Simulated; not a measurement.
# Twisted silicene bilayer, 87.80° (52 atoms): cost and accuracy of settings, part 2 of 3

One fixed geometry of twisted silicene bilayer, 87.80° (52 atoms) is solved on a ladder of settings. A setting counts as converged where the r.m.s. difference of forces stays under 1 % of the r.m.s. force.

Kohn-Sham DFT, PBE+D4, PAW (set soft_2), plane waves.

The cell: 52 Si. Beside vacuum, support functions can miss their usual error bounds without a warning.

So far. Step 3 (Isolated slab (cell lengthened by the program)): Forces differ from the reference by 0.056 meV/Å r.m.s., 0.023 % of their size; the energy by +0.36 meV/atom. It took 2.0 times the reference's time (shared host, so rough).

### Step 4. Support functions low

The cell is solved in localised support functions. The level low gives here a grid of 60×60×90 points and a radius of 4.55 Å.

This step: Kohn-Sham DFT, PBE+D4, PAW (set soft_2), localised support functions (low).

The input, input.yaml:

```yaml
crystal:
  lattice:
    - [13.9174, 0.0, 0.0]
    - [-6.9587, 12.05282, 0.0]
    - [0.0, 0.0, 20.14]
  atoms:
    [... the 52 atom lines of step 2 ...]
kpoints:
  mp_grid: { grid: [3, 3, 1] }
hamiltonian:
  xc: pbe
  dispersion: d4
scf:
  occupations: { method: fermi_dirac, width: 0.05 }
  eigensolver: { kind: { support_functions: { accuracy: low } } }
  mixing: { beta: 0.4 }
  max_iter: 150
output:
  forces: true
  eigenvalues: true
```

Started as:

```
> dft run input.yaml --threads 4 --pin off --max-ram 8192MiB --backend cpu --events-out ev --progress --plain --runs-dir out
```

Numbers of over 12 decimals in the logs are rounded to 6 here.

Log:

```text
Warning: scf.eigensolver.kind.support_functions: disabling space-group detection — the functions' gradient is summed over unrotated k-points, so no spatial operation reduces the k-mesh or symmetrises the density; time reversal is kept, so that k and −k are solved as one point where they differ and the mesh holds both, and exact exchange and, on two spinor components, a DFT+U term hold to it where the run has them: [...]
settings of this run that can trade accuracy for cost: scf.eigensolver.kind.support_functions; scf.eigensolver.kind.support_functions.accuracy: low [...]
[...]
Crystal: 52 atoms, lattice volume = 3378.362 Å³
Basis set: ecut = 420 eV, 66097 PW (Γ), exchange–correlation on 192×192×270 points (8 copies of the dense FFT grid, shifted against one another)
Bands: 125, of which v1, the nominal top of the filled ones, is band 104 counted from 1 (103 counted from 0)
Symmetry: 1 space group operations
k-points: 5 of 9 (time reversal used)
[...]
Eigensolver: Support functions (low, 60×60×90 points, laid for a spacing of at most 0.257060 Å, radius 4.547944 Å, 107 sites without an atom, 0 species' potentials softened for the grid, 1 wholly corrected for its errors in the mean over positions, 1 with the egg-box correction, energy correction by stochastic trace)
[...]
SCF iter   1: F=—  HF=-33035.141299 eV  |F-HF|=—  |Δ(HF+E_count)|=         —  Δρ=1.94e-2  dr2=1.32e1  ethr=1.00e-1
[...]
SCF iter  10: F=—  HF=-33045.145895 eV  |F-HF|=—  |Δ(HF+E_count)|=   4.86e-4  Δρ=3.09e-5  dr2=4.82e-5  ethr=1.02e-7  κ⁻¹=9.2e-7(r=7)
SCF iter  11: F=-33045.146261 eV  HF=-33045.146259 eV  |F-HF|=1.65e-6  |Δ(HF+E_count)|=   3.65e-4  Δρ=7.38e-6  dr2=2.84e-6  ethr=2.32e-8
SCF 1 converged in 11 iterations: F = -33045.150510 eV  dr2 = 2.84e-6
[...]
SCF converged after 11 iterations
Stability not checked: this state was not tested for a lower state beside it, because the mixer in use, unlike msr1, does not test its closes by its own steps (another_mixer; see scf.mixing.algorithm and scf.lower_state_search)
Free energy (F): -33045.150510 eV
[...]
Internal energy: -33045.037958 eV  (E = F + TS)
E sigma→0 (E₀):  -33045.094234 eV
Entropy (-TS):   -0.112552 eV (-2.164 meV/atom)
Fermi energy:    -1.271866 eV
[...]
Σ components = -33045.150510   (vs F -33045.150510, Δ=0.00e0)
--- Forces (eV/Å), atoms counted from 1 ---
  atom   1  Si     0.25383710     0.42795401     0.45327858
  atom   2  Si     0.05906273     0.00479656    -0.06889021
  atom   3  Si     0.00542438    -0.17115871     0.39716487
  atom   4  Si    -0.35646731    -0.30176270    -0.05376263
[...]
atom  52  Si     0.12476346    -0.01778720    -0.47478685
  max |Σ_I F_I| component: 7.53e-4 eV/Å
--- Band table (eV; the first three rows and the last of 5) ---
[...]
```

It took 1.8 min on 4 threads of AMD EPYC 7R43, shared host; peak memory 3.6 GiB.

The program notes that the band table was not solved further than the SCF left it and it switched symmetry off.

Keys that differ from the reference: support_functions.accuracy = "low", scf.max_iter = 150 and scf.mixing.beta = 0.4.

Forces differ from the reference by 0.12 meV/Å r.m.s., 0.052 % of their size, well within a tolerance of 1 %; the energy by -0.26 meV/atom.

### Step 5. Support functions high

With localised support functions most steps grow linearly with size, though the diagonalisation grows faster unless the density matrix is cut; this run measures error and cost at this size. The level high gives here a grid of 72×72×96 points and a radius of 5.44 Å.

This step: Kohn-Sham DFT, PBE+D4, PAW (set soft_2), localised support functions (high).

input.yaml, the sections that differ from step 4:

```yaml
scf:
  occupations: { method: fermi_dirac, width: 0.05 }
  eigensolver: { kind: { support_functions: { accuracy: high } } }
  mixing: { beta: 0.4 }
  max_iter: 150
# crystal, kpoints, hamiltonian, output: as in step 4
```

Log:

```text
[...]
Crystal: 52 atoms, lattice volume = 3378.362 Å³
Basis set: ecut = 420 eV, 66097 PW (Γ), exchange–correlation on 192×192×270 points (8 copies of the dense FFT grid, shifted against one another)
Bands: 125, of which v1, the nominal top of the filled ones, is band 104 counted from 1 (103 counted from 0)
Symmetry: 1 space group operations
k-points: 5 of 9 (time reversal used)
[...]
Eigensolver: Support functions (high, 72×72×96 points, laid for a spacing of at most 0.220337 Å, radius 5.443056 Å, 103 sites without an atom, 1 species' potentials softened for the grid, 1 wholly corrected for its errors in the mean over positions, 1 with the egg-box correction, energy correction by stochastic trace)
[...]
SCF iter   1: F=—  HF=-33035.540748 eV  |F-HF|=—  |Δ(HF+E_count)|=         —  Δρ=1.95e-2  dr2=1.36e1  ethr=1.00e-1
[...]
SCF iter  15: F=—  HF=-33045.151760 eV  |F-HF|=—  |Δ(HF+E_count)|=   3.00e-5  Δρ=3.53e-7  dr2=7.04e-9  ethr=2.32e-11  κ⁻¹=1.9e-6(r=7)
SCF iter  16: F=-33045.151786 eV  HF=-33045.151786 eV  |F-HF|=4.66e-10  |Δ(HF+E_count)|=   2.60e-5  Δρ=1.98e-7  dr2=2.51e-9  ethr=3.38e-12
SCF 1 converged in 16 iterations: F = -33045.152368 eV  dr2 = 2.51e-9
[...]
SCF converged after 16 iterations
[...]
Free energy (F): -33045.152368 eV
[...]
Internal energy: -33045.039769 eV  (E = F + TS)
E sigma→0 (E₀):  -33045.096069 eV
Entropy (-TS):   -0.112599 eV (-2.165 meV/atom)
Fermi energy:    -1.271740 eV
[...]
Σ components = -33045.152368   (vs F -33045.152368, Δ=0.00e0)
--- Forces (eV/Å), atoms counted from 1 ---
  atom   1  Si     0.25406129     0.42805755     0.45334801
  atom   2  Si     0.05903660     0.00481684    -0.06869999
  atom   3  Si     0.00539210    -0.17108256     0.39721464
  atom   4  Si    -0.35655985    -0.30181207    -0.05361480
[...]
atom  52  Si     0.12465439    -0.01771817    -0.47482924
  max |Σ_I F_I| component: 1.14e-4 eV/Å
--- Band table (eV; the first three rows and the last of 5) ---
[...]
```

Wall time 5.7 min (4 threads); peak memory 5.8 GiB.

Keys that differ from the reference: support_functions.accuracy = "high", scf.max_iter = 150 and scf.mixing.beta = 0.4.

Forces differ from the reference by 0.091 meV/Å r.m.s., 0.038 % of their size, well within a tolerance of 1 %; the energy by -0.30 meV/atom. It took 5.7 min and 16 cycles; the reference's time can't be set against it, since the two runs asked for unlike analyses.

### Step 6. Γ point alone

Dropping to Γ tests how far the cell itself samples the zone.

This step: Kohn-Sham DFT, PBE+D4, PAW (set soft_2), plane waves.

input.yaml, the sections that differ from step 5:

```yaml
kpoints:
  mp_grid: { grid: [1, 1, 1] }
scf:
  occupations: { method: fermi_dirac, width: 0.05 }
output:
  forces: true
  populations: intrinsic
  dos:
    method: { smearing: { sigma: 0.15 } }
    de: 0.1
    projected:
      site_lists:
        Si: [Si]
        layer_1: [0, 1, 2, 3, 4, 5, 6, 7, 8, 9, 10, 11, 12, 13, 14, 15, 16, 17, 18, 19, 20, 21, 22, 23, 24, 25]
        layer_2: [26, 27, 28, 29, 30, 31, 32, 33, 34, 35, 36, 37, 38, 39, 40, 41, 42, 43, 44, 45, 46, 47, 48, 49, 50, 51]
  eigenvalues: true
# crystal, hamiltonian: as in step 5
```

Log:

```text
[...]
Crystal: 52 atoms, lattice volume = 3378.362 Å³
Basis set: ecut = 420 eV, 66097 PW (Γ), exchange–correlation on 192×192×270 points (8 copies of the dense FFT grid, shifted against one another)
Bands: 156, of which v1, the nominal top of the filled ones, is band 104 counted from 1 (103 counted from 0)
Symmetry: 1 space group operations
[...]
k-points: 1
[...]
SCF iter   1: F=—  HF=-33045.102881 eV  |F-HF|=—  |Δ(HF+E_count)|=         —  Δρ=1.83e-3  dr2=4.69e-1  ethr=1.77e-3  ⟨swp⟩=7.0  Hψ=823  notcnv=0  defer=24
[...]
SCF iter  10: F=-33045.069285 eV  HF=-33045.069285 eV  |F-HF|=2.31e-8  |Δ(HF+E_count)|=   4.37e-8  Δρ=5.94e-7  dr2=5.27e-8  ethr=4.81e-11  ⟨swp⟩=14.0  Hψ=958  notcnv=0
SCF 1 converged in 10 iterations: F = -33045.069285 eV  dr2 = 5.27e-8
[...]
SCF converged after 10 iterations
Free energy (F): -33045.069285 eV
[...]
Internal energy: -33044.925412 eV  (E = F + TS)
E sigma→0 (E₀):  -33044.997348 eV
Entropy (-TS):   -0.143873 eV (-2.767 meV/atom)
Fermi energy:    -1.206870 eV
[...]
--- Forces (eV/Å), atoms counted from 1 ---
  atom   1  Si     0.24818504     0.48371672     0.57709208
  atom   2  Si     0.13576419    -0.00864609     0.03254670
  atom   3  Si    -0.08399624    -0.09989441     0.50521648
  atom   4  Si    -0.35556624    -0.37644276     0.02743340
  atom   5  Si    -0.04640434    -0.18171627     0.55281973
  atom   6  Si     0.05587303     0.06439245    -0.22594415
  atom   7  Si    -0.19166773     0.24917160     0.41124630
  atom   8  Si     0.09126830    -0.05781097    -0.00862042
  atom   9  Si     0.20076731     0.12882597     0.50992651
  atom  10  Si     0.04292208    -0.11988557    -0.09002869
  atom  11  Si     0.20503051    -0.09230877     0.48806004
  atom  12  Si    -0.61490492     0.07442698     0.05853430
  atom  13  Si     0.13877372     0.17897449     0.43980552
  atom  14  Si     0.21533115     0.01704041     0.06590527
[...]
atom  51  Si    -0.12745583    -0.18248403     0.06983713
  atom  52  Si     0.13306972     0.03991115    -0.60074914
  max |Σ_I F_I| component: 4.69e-5 eV/Å
--- Band table (eV) ---
[...]
--- intrinsic populations: 52 sites ---
  site symbol       q [e]
     0     Si      4.0003
     1     Si      3.9856
     2     Si      4.0152
[...]
51     Si      3.9960
  spilling = 0.000000 (of n_electrons = 208.000000)
```

Wall time 17 s (4 threads); peak memory 2.3 GiB; 64 s of CPU time.

Forces differ from the reference by 76 meV/Å r.m.s., 32 % of their size, far over a tolerance of 1 %; the energy by +1.3 meV/atom. The setting is coarser than the default on purpose.

### Step 7. What each setting buys

Differences are against the plane-wave reference (Kohn-Sham DFT, PBE+D4, PAW (set soft_2), plane waves), whose r.m.s. force component is 0.239 eV/Å. Energies are set beside the reference only for runs with its functional, potentials and electron count. Times are for 4 threads of AMD EPYC 7R43, shared host. The reference's time includes the DOS and grids, which some other runs skip.

| run | Δ force, r.m.s. (meV/Å) | share of r.m.s. force (%) | Δ energy (meV/atom) | cycles | time | host memory (GiB) |
| --- | --- | --- | --- | --- | --- | --- |
| reference | - | - | - | 9 | 2.2 min | 5.6 |
| isolated slab (cell lengthened by the program) | 0.056 | 0.0234 | 0.363 | 9 | 4.3 min | 6.5 |
| support functions low | 0.123 | 0.0517 | -0.260 | 11 | 1.8 min | 3.6 |
| support functions high | 0.091 | 0.0383 | -0.296 | 16 | 5.7 min | 5.8 |
| Γ point alone | 75.6 | 31.6 | 1.30 | 10 | 17 s | 2.3 |

### Step 8. What the reference run shows

The comparisons rest on this run, so its electronic structure is set out here.

Length of the force by element:

| element | coordination | atoms | mean length of the force (eV/Å) | spread | least | most |
| --- | --- | --- | --- | --- | --- | --- |
| Si | all | 52 | 0.382 | 0.159 | 0.0908 | 0.706 |

The mean of these charges, 0.049 e, is only the charge that the projection spills.

Löwdin charges by element (they lack the spilled electrons, 0.049 e an atom on average):

| element | coordination | atoms | mean charge (e) | spread | least | most |
| --- | --- | --- | --- | --- | --- | --- |
| Si | all | 52 | 0.0495 | 0.0093 | 0.0339 | 0.0646 |

By region:

| region | atoms | mean length of the force (eV/Å) |
| --- | --- | --- |
| layer 1 | 26 | 0.359 |
| layer 2 | 26 | 0.406 |

States in the cell by windows of 1 eV, zero at the Fermi level; the larger projections on atomic orbitals stand beside the total:

| from (eV) | to (eV) | total | Si p | layer 1 | layer 2 | Si s |
| --- | --- | --- | --- | --- | --- | --- |
| -12 | -11 | 3.1 | 0.3 | 1.5 | 1.6 | 2.7 |
| -11 | -10 | 17.0 | 3.4 | 8.4 | 8.4 | 13.5 |
| -10 | -9 | 19.9 | 5.8 | 9.9 | 9.9 | 13.9 |
| -9 | -8 | 11.4 | 3.6 | 5.7 | 5.6 | 7.7 |
| -8 | -7 | 13.6 | 6.6 | 6.7 | 6.8 | 6.8 |
| -7 | -6 | 14.3 | 7.5 | 7.1 | 7.1 | 6.6 |
| -6 | -5 | 8.5 | 4.7 | 4.2 | 4.2 | 3.6 |
| -5 | -4 | 14.9 | 11.5 | 7.4 | 7.4 | 3.2 |
| -4 | -3 | 27.2 | 24.6 | 13.4 | 13.5 | 2.3 |
| -3 | -2 | 35.8 | 34.0 | 17.7 | 17.6 | 1.4 |
| -2 | -1 | 27.2 | 25.9 | 13.4 | 13.3 | 0.8 |
| -1 | 0 | 15.7 | 14.6 | 7.7 | 7.7 | 0.9 |
| 0 | 1 | 13.8 | 12.1 | 6.6 | 6.6 | 1.1 |
| 1 | 2 | 32.5 | 21.9 | 14.6 | 14.6 | 7.3 |

The levels nearest the highest filled one (over half full), pooled over k-points and spins:

| level less the highest filled one (eV) | occupation |
| --- | --- |
| -0.117 | 1.83 |
| -0.0833 | 1.70 |
| -0.0704 | 1.63 |
| -0.0057 | 1.09 |
| -1.0e-4 | 1.03 |
| 0 | 1.03 |
| 0.0117 | 0.915 |
| 0.0739 | 0.391 |
| 0.160 | 0.084 |
| 0.166 | 0.075 |
| 0.166 | 0.074 |
| 0.272 | 0.009 |

Planar average of the electrostatic potential energy along the normal, with the Fermi level as zero, after a running mean with a triangular window 4 Å wide at its base:

| height (Å) | potential energy (eV) |
| --- | --- |
| 0.0 | 4.72 |
| 0.6 | 4.72 |
| 1.2 | 4.72 |
| 1.6 | 4.72 |
| 2.2 | 4.72 |
| 2.8 | 4.71 |
| 3.4 | 4.71 |
| 4.0 | 4.71 |
| 4.6 | 4.67 |
| 5.1 | 4.57 |
| 5.7 | 4.07 |
| 6.3 | 2.43 |
| 6.9 | -0.59 |
| 7.5 | -4.01 |
| 8.1 | -6.18 |
| 8.5 | -6.00 |
| 9.1 | -3.69 |
| 9.7 | -1.25 |
| 10.3 | -0.91 |
| 10.9 | -2.98 |
| 11.5 | -5.58 |
| 11.9 | -6.32 |
| 12.5 | -4.77 |
| 13.1 | -1.48 |
| 13.7 | 1.77 |
| 14.3 | 3.79 |
| 14.9 | 4.51 |
| 15.4 | 4.65 |
| 16.0 | 4.70 |
| 16.6 | 4.71 |
| 17.2 | 4.72 |
| 17.8 | 4.72 |
| 18.3 | 4.72 |
| 18.8 | 4.72 |
| 19.4 | 4.72 |
| 20.0 | 4.72 |

[end of part 2 of 3]

[Logs are printed without paths, hosts, clocks, repeated set-up lines and the standing remarks that a program may print on its own settings, such as how far it seeks lower states.]

[Hosts, paths, dates, database ids (printed as entryN), source tags and the programs' standing remarks are cut or masked in the printed files.]
